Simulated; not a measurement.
# KCuBr2 (invented, CuAu-ordered zincblende type): band edges against volume, part 2 of 5

How does the volume move the gap of KCuBr2 (invented, CuAu-ordered zincblende type)? The cell was relaxed beforehand at this level; its volume lies 12.2 % under that of the starting entry.

DFT PBEsol, scalar-relativistic, plane waves, PAW.

So far, gap (eV): step 3 (effective masses) 1.21.

## 4. Another volume, V/V0 1.06

The geometry is relaxed under the constraints or the target pressure that the input names.

The next volume of the series.

The cell differs from the one that the last finished run ended in (a 4.324 → 4.409 Å, b 4.324 → 4.409 Å, c 6.797 → 6.930 Å).

The input, input.yaml:

```yaml
crystal:
  lattice:
    - [4.4091226057, 0.0, 0.0]
    - [0.0, 4.4091226057, 0.0]
    - [0.0, 0.0, 6.9303721468]
  atoms:
    - { symbol: K, position: [0.0, 0.0, 0.0] }
    - { symbol: Cu, position: [0.5, 0.5, 0.5] }
    - { symbol: Br, position: [0.0, 0.5, 0.326551283] }
    - { symbol: Br, position: [0.5, 0.0, 0.673448717] }
kpoints:
  mp_grid: { grid: [6, 6, 4] }
hamiltonian:
  xc: pbesol
scf:
  occupations: { method: gaussian, width: 0.02 }
output:
  forces: true
  stress: true
  eigenvalues: true
  write_density: true
  write_potential: true
  elf: true
  volumetric_format: npy
relax:
  adjacent_minimum: "off"
  f_tol: 0.001
  max_steps: 60
  cell: { stress_tol: 0.02, fix: [volume] }
```

Launch:

```bash
$ dft run input.yaml --threads 4 --pin off --max-ram 8192MiB --backend cpu --events-out ev --progress --plain --runs-dir out
```

Numbers of over 12 decimals in the logs are rounded to 6 here.

Output:

```text
[...]
Crystal: 4 atoms, lattice volume = 134.729 Å³
Basis set: ecut = 420 eV, 2663 PW (Γ), exchange–correlation on 60×60×96 points (8 copies of the dense FFT grid, shifted against one another)
Bands: 26, of which v1, the nominal top of the filled ones, is band 21 counted from 1 (20 counted from 0)
Symmetry: 8 space group operations
[...]
k-points: 30 of 144 (time reversal used)
[...]
SCF iter   1: F=—  HF=-13581.160419 eV  |F-HF|=—  |Δ(HF+E_count)|=         —  Δρ=3.76e-3  dr2=1.44e-2  ethr=1.77e-3  ⟨swp⟩=8.3  Hψ=4193  notcnv=0
[...]
SCF iter   7: F=-13581.157334 eV  HF=-13581.157334 eV  |F-HF|=1.49e-7  |Δ(HF+E_count)|=   2.87e-6  Δρ=4.80e-6  dr2=5.67e-8  ethr=2.38e-10  ⟨swp⟩=12.9  Hψ=6431  notcnv=0
SCF 1 converged in 7 iterations: F = -13581.157334 eV  dr2 = 5.67e-8
[...]
relax step   1: F+E_penalty+E_count = -13581.15733400 eV  Δ(F+E_penalty+E_count) = +0.000e0 eV  max|allowed force component| = 9.075e-2 eV/Å  Δτ_max = 0.0000 Å  P = -1.301 GPa  Ω = 134.729 Å³  fix = [volume]  reactions: volume -1.301 GPa  (7 SCF iters, dr2 threshold 1.00e-7 eV, accepted)
Basis set: ecut = 420 eV, 2647 PW (Γ), exchange–correlation on 60×60×96 points (8 copies of the dense FFT grid, shifted against one another)
[...]
SCF iter   6: F=-13581.159773 eV  HF=-13581.159773 eV  |F-HF|=3.26e-9  |Δ(HF+E_count)|=   8.17e-8  Δρ=6.13e-6  dr2=4.47e-8  ethr=9.52e-10  ⟨swp⟩=10.7  Hψ=6025  notcnv=0
SCF 2 converged in 6 iterations: F = -13581.159773 eV  dr2 = 4.47e-8
relax step   2: F+E_penalty+E_count = -13581.15977297 eV  Δ(F+E_penalty+E_count) = -2.439e-3 eV  max|allowed force component| = 2.147e-2 eV/Å  Δτ_max = 0.0186 Å  P = -1.231 GPa  Ω = 134.729 Å³  energy of the carried Pulay correction = -1.199e-17 eV  fix = [volume]  reactions: volume -1.231 GPa  (6 SCF iters, dr2 threshold 4.00e-7 eV, accepted)
[...]
SCF iter   6: F=-13581.160416 eV  HF=-13581.160416 eV  |F-HF|=1.63e-8  |Δ(HF+E_count)|=   2.03e-7  Δρ=3.66e-6  dr2=2.06e-8  ethr=6.86e-11  ⟨swp⟩=10.5  Hψ=5897  notcnv=0
SCF 3 converged in 6 iterations: F = -13581.160416 eV  dr2 = 2.06e-8
relax step   3: F+E_penalty+E_count = -13581.16041637 eV  Δ(F+E_penalty+E_count) = -6.434e-4 eV  max|allowed force component| = 7.927e-3 eV/Å  Δτ_max = 0.0100 Å  P = -1.190 GPa  Ω = 134.729 Å³  energy of the carried Pulay correction = -8.994e-18 eV  fix = [volume]  reactions: volume -1.190 GPa  (6 SCF iters, dr2 threshold 2.88e-8 eV, accepted)
[...]
relax step   4: F+E_penalty+E_count = -13581.16068297 eV  Δ(F+E_penalty+E_count) = -2.666e-4 eV  max|allowed force component| = 1.204e-2 eV/Å  Δτ_max = 0.0040 Å  P = -1.172 GPa  Ω = 134.729 Å³  fix = [volume]  reactions: volume -1.172 GPa  (6 SCF iters, dr2 threshold 1.55e-8 eV, accepted)
[...]
relax step   5: F+E_penalty+E_count = -13581.16078394 eV  Δ(F+E_penalty+E_count) = -1.010e-4 eV  max|allowed force component| = 1.718e-5 eV/Å  Δτ_max = 0.0011 Å  P = -1.175 GPa  Ω = 134.729 Å³  energy of the carried Pulay correction = -8.994e-18 eV  fix = [volume]  reactions: volume -1.175 GPa  (6 SCF iters, dr2 threshold 9.05e-9 eV, accepted)
[...]
relax step   6: F+E_penalty+E_count = -13581.16078861 eV  Δ(F+E_penalty+E_count) = -4.668e-6 eV  max|allowed force component| = 3.515e-4 eV/Å  Δτ_max = 0.0005 Å  P = -1.173 GPa  Ω = 134.729 Å³  energy of the carried Pulay correction = -2.998e-18 eV  fix = [volume]  reactions: volume -1.173 GPa  (7 SCF iters, accepted)
[...]
SCF iter   8: F=-13581.160795 eV  HF=-13581.160795 eV  |F-HF|=0.00e0  |Δ(HF+E_count)|=  6.91e-11  Δρ=1.88e-8  dr2=1.15e-12  ethr=1.00e-12  ⟨swp⟩=5.0  Hψ=3754  notcnv=0
SCF 7 converged in 8 iterations: F = -13581.160795 eV  dr2 = 1.15e-12
relax step   7: F+E_penalty+E_count = -13581.16079530 eV  Δ(F+E_penalty+E_count) = -6.695e-6 eV  max|allowed force component| = 3.981e-4 eV/Å  Δτ_max = 0.0000 Å  P = -1.173 GPa  Ω = 134.729 Å³  fix = [volume]  reactions: volume -1.173 GPa  stress off target by 5.43e-5 GPa on what of the cell is left free  SCF on the basis re-selected at this cell (its energy is not comparable with the rows above)  (8 SCF iters)
[...]
SCF converged after 8 iterations
Free energy (F): -13581.160795 eV
[...]
Internal energy: -13581.160795 eV  (E = F + TS)
E sigma→0 (E₀):  -13581.160795 eV
Fermi energy:    3.978016 eV
[...]
--- Forces (eV/Å), atoms counted from 1 ---
  atom   1  K      0.00000000     0.00000000    -0.00000000
  atom   2  Cu     0.00000000     0.00000000    -0.00000000
  atom   3  Br     0.00000000     0.00000000     0.00039810
  atom   4  Br     0.00000000     0.00000000    -0.00039810
  max |Σ_I F_I| component: 2.72e-16 eV/Å
--- Stress (GPa, compression-positive) ---
       -1.172766       0.000000       0.000000
        0.000000      -1.172766       0.000000
        0.000000       0.000000      -1.172848
  P = ⅓ Tr σ = -1.1728 GPa (-11.728 kbar)
--- Band table (eV; the first three rows and the last of 30) ---
  k-point 0: bands = [... 17 lower, 2.5884, 3.3140, 3.3140, 3.3581, 4.5575, 6.6392, 7.8362, 8.4169, ... 1 higher]
  k-point 1: bands = [... 17 lower, 2.5808, 3.2704, 3.3234, 3.3234, 5.0240, 6.7321, 7.7440, 8.3352, ... 1 higher]
  k-point 2: bands = [... 17 lower, 2.5736, 3.2144, 3.3330, 3.3330, 5.7410, 6.3835, 7.8052, 8.4633, ... 1 higher]
  k-point 29: bands = [... 17 lower, 2.4199, 2.4199, 2.8652, 2.9456, 7.7674, 7.7674, 7.8463, 9.0278, ... 1 higher]
--- Relaxed structure (6 steps of the walk, 6 accepted, 1 SCFs on fresh bases) ---
[...]
cell:  # Å, volume = 134.7289 Å³
    - [4.445408, 0.0, 0]
    - [0.0, 4.445408, 0.0]
    - [0, 0.0, 6.817698]
  atoms:
    - { symbol: K, position: [0, 0.0, 1.2515370309354823e-19] }
    - { symbol: Cu, position: [0.5, 0.5, 0.5] }
    - { symbol: Br, position: [0, 0.5, 0.331163] }
    - { symbol: Br, position: [0.5, 0.0, 0.668837] }
```

Wall time 18 s (4 threads of Arm Neoverse V2, shared host); peak memory 0.47 GiB; 67 s of CPU time.

Step by step:

| step | energy less that of the first step (eV) | largest force component (eV/Å) | pressure (GPa) | volume (Å³) |
| --- | --- | --- | --- | --- |
| 1 | 0.0000 | 0.0908 | -1.30 | 134.73 |
| 2 | -0.0024 | 0.0215 | -1.23 | 134.73 |
| 3 | -0.0031 | 0.0079 | -1.19 | 134.73 |
| 4 | -0.0033 | 0.0120 | -1.17 | 134.73 |
| 5 | -0.0035 | 0.0000 | -1.17 | 134.73 |
| 6 | -0.0035 | 0.0004 | -1.17 | 134.73 |
| 7* | -0.0035 | 0.0004 | -1.17 | 134.73 |

Relaxation steps marked * repeat the geometry before them on a plane-wave basis chosen anew for their cell, so energy and pressure can jump there.

The run keeps the 8 symmetry operations that it works with, so distortions that break them were not tested.

| conventional cell, symmetrised | before | after | change |
| --- | --- | --- | --- |
| a (Å) | 4.409 | 4.445 | +0.8 % |
| b (Å) | 4.409 | 4.445 | +0.8 % |
| c (Å) | 6.930 | 6.818 | -1.6 % |
| volume (Å³/atom) | 33.68 | 33.68 | -0.0 % |

The atoms that moved most (Å, as changes of fractional coordinates times the final cell):

| atom | dx | dy | dz | length |
| --- | --- | --- | --- | --- |
| Br3 | 0.000 | 0.000 | 0.031 | 0.031 |
| Br4 | 0.000 | 0.000 | -0.031 | 0.031 |

The relaxed structure:

```cif
data_structure
_symmetry_space_group_name_H-M 'P 1'
_symmetry_Int_Tables_number 1
_cell_length_a 4.4454
_cell_length_b 4.4454
_cell_length_c 6.8177
_cell_angle_alpha 90.000
_cell_angle_beta 90.000
_cell_angle_gamma 90.000
_cell_volume 134.73
loop_
_atom_site_label
_atom_site_type_symbol
_atom_site_fract_x
_atom_site_fract_y
_atom_site_fract_z
_atom_site_occupancy
K1 K 0.00000 0.00000 0.00000 1
Cu2 Cu 0.50000 0.50000 0.50000 1
Br3 Br 0.00000 0.50000 0.33116 1
Br4 Br 0.50000 0.00000 0.66884 1
```

This step gave:

* free energy: -13581.1608 eV
* pressure: -1.173 GPa
* energy per atom: -3395.2902 eV
* volume per atom: 33.68 Å³
* VBM k: 0.1667, 0.1667, 0
* gap on the ground-state mesh: 1.160 eV
* direct gap on the ground-state mesh: 1.199 eV

Electrostatic potential energy in the ac plane at fractional y = 0.000, with atoms of K and Br within 0.2 Å of it. With pseudopotentials it is smooth inside the atoms' cores, unlike the true potential.

Ten even steps from '0' (-60 eV) to '9' (9 eV), each cell a mean:
```
23589999999742
45789999999864
77899999999987
99999988899999
99998743589999
99997300058999
99996100038999
99997200048999
99998521379999
99999877899999
99999999999999
99999999999999
99999999999999
99999999999999
99999999999999
99999999999999
99999999999999
88999999999988
56789999999875
23689999999753
12589999998732
```
Columns run along a (4.4 Å; values clipped at the 3rd and 97th percentile), rows up along c (6.8 Å). Atoms in or near the plane, at fractional coordinates: K at (0.00, 0.00), Br at (0.50, 0.67).

ELF in the ac plane at fractional y = 0.000, with atoms of K and Br within 0.2 Å of it. It is the smooth field of the valence electrons, not physical close to the nuclei.

Ten even steps from '_' (0.00) to '@' (0.89), each cell a mean:
```
%%@@@@**..__..::____::%%@@%%
@@@@%%::__::++**==..__++%%@@
%%##--__::**%%%%##==....++%%
::..__::##@@@@@@@@%%++..__..
____::##@@@@@@%%@@@@%%==..__
__..++@@@@@@==::**@@@@%%--__
__..**@@@@##____::@@@@%%==__
__..++%%@@%%::__==@@@@%%==__
____==##@@@@##**%%@@@@**::__
____..++##@@@@@@@@%%##--____
______::==**######++--..____
________..--====--::________
____________....____________
____________________________
____________________________
____________________________
..________________________..
**++--..______________::==**
@@@@%%==..__________::**@@@@
%%@@@@##::__________==%%@@@@
**%%@@##::__________==@@@@%%
```
Columns run along a (4.4 Å), rows up along c (6.8 Å). Atoms in or near the plane, at fractional coordinates: K at (0.00, 0.00), Br at (0.50, 0.67).

Valence density in the ac plane at fractional y = 0.000, with atoms of K and Br within 0.2 Å of it. It is the smooth field of the valence electrons, not physical close to the nuclei.

Ten even steps from '_' (0.0 e/Å³) to '@' (4.2 e/Å³), each cell a mean:
```
@@##--________________..++%%
++==..__________________::++
....______________________..
____________......__________
________....::::::..________
________..::::..::::..______
________..::..__..::..______
________..::....::::..______
________..::::::::..________
__________........__________
____________________________
____________________________
____________________________
____________________________
____________________________
____________________________
____________________________
____________________________
==::..__________________..--
%%**::________________..==##
@@%%==________________..**@@
```
Columns run along a (4.4 Å), rows up along c (6.8 Å). Atoms in or near the plane, at fractional coordinates: K at (0.00, 0.00), Br at (0.50, 0.67).

The relaxation ends with a largest force component of 4.0e-4 eV/Å.

## 5. Band mesh and path, V/V0 1.06

A mesh of 10×10×6 points at fixed density shows where the extrema lie and feeds the interpolation.

The input, input.yaml:

```yaml
crystal:
  lattice:
    - [4.4454076042, 0.0, 0.0]
    - [0.0, 4.4454076042, 0.0]
    - [0.0, 0.0, 6.8176975499]
  atoms:
    - { symbol: K, position: [0.0, 0.0, 0.0] }
    - { symbol: Cu, position: [0.5, 0.5, 0.5] }
    - { symbol: Br, position: [0.0, 0.5, 0.3311634393] }
    - { symbol: Br, position: [0.5, 0.0, 0.6688365607] }
kpoints:
  mp_grid: { grid: [6, 6, 4] }
  band_path:
    path:
      - [[0.0, 0.0, 0.0], [0.0, 0.5, 0.0], [0.5, 0.5, 0.0], [0.0, 0.0, 0.0], [0.0, 0.0, 0.5], [0.0, 0.5, 0.5], [0.5, 0.5, 0.5], [0.0, 0.0, 0.5]]
      - [[0.0, 0.5, 0.0], [0.0, 0.5, 0.5]]
      - [[0.5, 0.5, 0.0], [0.5, 0.5, 0.5]]
    npoints: 8
hamiltonian:
  xc: pbesol
scf:
  occupations: { method: gaussian, width: 0.01 }
  n_extra_bands: 10
output:
  eigenvalues: true
  boltztrap: { nscf_kmesh: [10, 10, 6] }
checkpoint:
  read: start.run
  write: ck
  compress: false
  write_wavefunctions: false
  write_every: 100000
```

Output:

```text
[...]
Crystal: 4 atoms, lattice volume = 134.729 Å³
Basis set: ecut = 420 eV, 2639 PW (Γ)
Bands: 31, of which v1, the nominal top of the filled ones, is band 21 counted from 1 (20 counted from 0)
Symmetry: 8 space group operations
[...]
k-points: 30 of 144 (time reversal used)
[...]
SCF iter   2: F=-13581.160887 eV  HF=-13581.160887 eV  |F-HF|=1.88e-8  |Δ(HF+E_count)|=   5.58e-8  Δρ=3.36e-6  dr2=9.18e-9  ethr=2.43e-11  ⟨swp⟩=5.9  Hψ=3915  notcnv=0
SCF 1 converged in 2 iterations: F = -13581.160887 eV  dr2 = 9.18e-9
[...]
SCF converged after 2 iterations
Free energy (F): -13581.160887 eV
[...]
Internal energy: -13581.160887 eV  (E = F + TS)
E sigma→0 (E₀):  -13581.160887 eV
Fermi energy:    3.978143 eV
[...]
--- Band table (eV; the first three rows and the last of 30) ---
  k-point 0: bands = [... 17 lower, 2.5885, 3.3141, 3.3141, 3.3583, 4.5580, 6.6400, 7.8365, 8.4169, ... 6 higher]
  k-point 1: bands = [... 17 lower, 2.5809, 3.2706, 3.3236, 3.3236, 5.0244, 6.7328, 7.7444, 8.3353, ... 6 higher]
  k-point 2: bands = [... 17 lower, 2.5738, 3.2146, 3.3331, 3.3331, 5.7411, 6.3843, 7.8051, 8.4643, ... 6 higher]
  k-point 29: bands = [... 17 lower, 2.4201, 2.4201, 2.8654, 2.9458, 7.7683, 7.7683, 7.8464, 9.0279, ... 6 higher]
```

Wall time 10 s (4 threads); peak memory 0.5 GiB; 40 s of CPU time.

This step gave:

| Item | Value |
| --- | --- |
| free energy | -13581.1609 eV |
| direct gap on the ground-state mesh | 1.200 eV |

The electronic bands at the labelled points (eV, zero at the Fermi level of the run; v1 is the highest filled band, c1 the lowest empty one):

| point | v4 | v3 | v2 | v1 | c1 | c2 | c3 | c4 |
| --- | --- | --- | --- | --- | --- | --- | --- | --- |
| Γ | -1.39 | -0.66 | -0.66 | -0.62 | 0.58 | 2.66 | 3.86 | 4.44 |
| halfway | -1.38 | -1.12 | -0.74 | -0.62 | 1.56 | 3.17 | 4.13 | 4.87 |
| X | -1.35 | -1.16 | -0.89 | -0.69 | 2.50 | 3.56 | 3.71 | 5.25 |
| halfway | -1.47 | -1.31 | -1.12 | -0.84 | 3.28 | 3.52 | 3.80 | 4.80 |
| M | -1.56 | -1.56 | -1.08 | -1.04 | 3.16 | 3.51 | 3.51 | 5.79 |
| halfway | -1.36 | -1.23 | -1.06 | -0.70 | 2.38 | 3.93 | 3.95 | 5.17 |
| Γ | -1.39 | -0.66 | -0.66 | -0.62 | 0.58 | 2.66 | 3.86 | 4.44 |
| halfway | -1.40 | -0.71 | -0.66 | -0.66 | 1.05 | 2.75 | 3.77 | 4.36 |
| Z | -1.40 | -0.76 | -0.65 | -0.65 | 1.76 | 2.41 | 3.83 | 4.49 |
| halfway | -1.38 | -1.11 | -0.72 | -0.62 | 2.07 | 2.95 | 4.27 | 4.77 |
| R | -1.34 | -1.16 | -0.88 | -0.65 | 2.02 | 3.85 | 4.51 | 4.91 |
| halfway | -1.47 | -1.31 | -1.08 | -0.86 | 3.23 | 4.11 | 4.27 | 4.70 |
| A | -1.56 | -1.56 | -1.11 | -1.03 | 3.79 | 3.79 | 3.87 | 5.05 |
| halfway | -1.36 | -1.24 | -1.01 | -0.71 | 2.94 | 3.39 | 4.32 | 4.91 |
| Z | -1.40 | -0.76 | -0.65 | -0.65 | 1.76 | 2.41 | 3.83 | 4.49 |
| jump to X | -1.35 | -1.16 | -0.89 | -0.69 | 2.50 | 3.56 | 3.71 | 5.25 |
| halfway | -1.35 | -1.16 | -0.89 | -0.67 | 2.23 | 3.70 | 4.11 | 5.01 |
| R | -1.34 | -1.16 | -0.88 | -0.65 | 2.02 | 3.85 | 4.51 | 4.91 |
| jump to M | -1.56 | -1.56 | -1.08 | -1.04 | 3.16 | 3.51 | 3.51 | 5.79 |
| halfway | -1.56 | -1.56 | -1.08 | -1.05 | 3.45 | 3.64 | 3.64 | 5.48 |
| A | -1.56 | -1.56 | -1.11 | -1.03 | 3.79 | 3.79 | 3.87 | 5.05 |

On this path the gap is indirect, 1.13 eV, with the valence top between M and Γ and the conduction bottom at Γ. The least direct gap is 1.20 eV.

## 6. Curvature at the band edges, V/V0 1.06

input.yaml, the sections that differ from step 5:

```yaml
kpoints:
  mp_grid: { grid: [6, 6, 4] }
output:
  eigenvalues: true
  eigenstates:
    kpoints:
      - [0.0, 0.0, 0.0]
      - [0.005660069, 0.0, 0.0]
      - [0.0, 0.005660069, 0.0]
      - [0.0, 0.0, 0.008680562]
      - [0.004002273, 0.004002273, 0.0]
      - [0.004002273, -0.004002273, 0.0]
      - [0.004002273, 0.0, 0.006138084]
      - [0.004002273, 0.0, -0.006138084]
      [... 98 more points cut here ...]
# crystal, hamiltonian, scf, checkpoint: as in step 5
```

Output:

```text
[...]
Crystal: 4 atoms, lattice volume = 134.729 Å³
Basis set: ecut = 420 eV, 2639 PW (Γ)
Bands: 31, of which v1, the nominal top of the filled ones, is band 21 counted from 1 (20 counted from 0)
Symmetry: 8 space group operations
[...]
k-points: 30 of 144 (time reversal used)
[...]
--- Band table (eV; the first three rows and the last of 30) ---
  k-point 0: bands = [... 17 lower, 2.5885, 3.3141, 3.3141, 3.3583, 4.5580, 6.6400, 7.8365, 8.4169, ... 6 higher]
  k-point 1: bands = [... 17 lower, 2.5809, 3.2706, 3.3236, 3.3236, 5.0244, 6.7328, 7.7444, 8.3353, ... 6 higher]
  k-point 2: bands = [... 17 lower, 2.5738, 3.2146, 3.3331, 3.3331, 5.7411, 6.3843, 7.8051, 8.4643, ... 6 higher]
  k-point 29: bands = [... 17 lower, 2.4201, 2.4201, 2.8654, 2.9458, 7.7683, 7.7683, 7.8464, 9.0279, ... 6 higher]
[key lines of the parts left out:]
SCF converged after 2 iterations
Free energy (F): -13581.160887 eV
Fermi energy:    3.978143 eV
```

Wall time 9.4 s (4 threads); peak memory 0.52 GiB; 37 s of CPU time.

Principal masses from central differences at 0.008 and 0.03 1/Å; none where several bands meet, where no mass tensor could be fitted or where the gap at the point is too small for a parabola. Band extrema:

| band | point | k1 | k2 | k3 | valleys in the zone | degeneracy | E - E_VBM (eV) | direct gap there (eV) | m1 (m_e) | m2 (m_e) | m3 (m_e) | DOS mass of one valley (m_e) | conductivity mass (m_e) | non-parabolicity (1/eV) |
| --- | --- | --- | --- | --- | --- | --- | --- | --- | --- | --- | --- | --- | --- | --- |
| conduction | Γ | 0 | 0 | 0 | 1 | 1 | 1.127 | 1.2 | 0.309 | 0.309 | 0.368 | 0.327 | 0.326 | - |
| valence | Γ-M 0.21 | 0.1038 | 0.1038 | 0 | 4 | 1 | 0 | 1.585 | 1.78 | 1.93 | 5.58 | 2.67 | 2.38 | - |

At V/V0 = 1.06 the gap is 1.13 eV, from Γ–M at 0.21 to Γ, against 1.21 eV (Γ–M at 0.16 to Γ) at 1.

(Part 2 of 5 ends here.)

[Launcher and loader lines and one remark on files are left out of these logs.]

[Logs are printed without paths, hosts, clocks, repeated set-up lines and the standing remarks that a program may print on its own settings, such as how far it seeks lower states.]

[Hosts, paths, dates, database ids (printed as entryN), source tags and the programs' standing remarks are cut or masked in the printed files.]
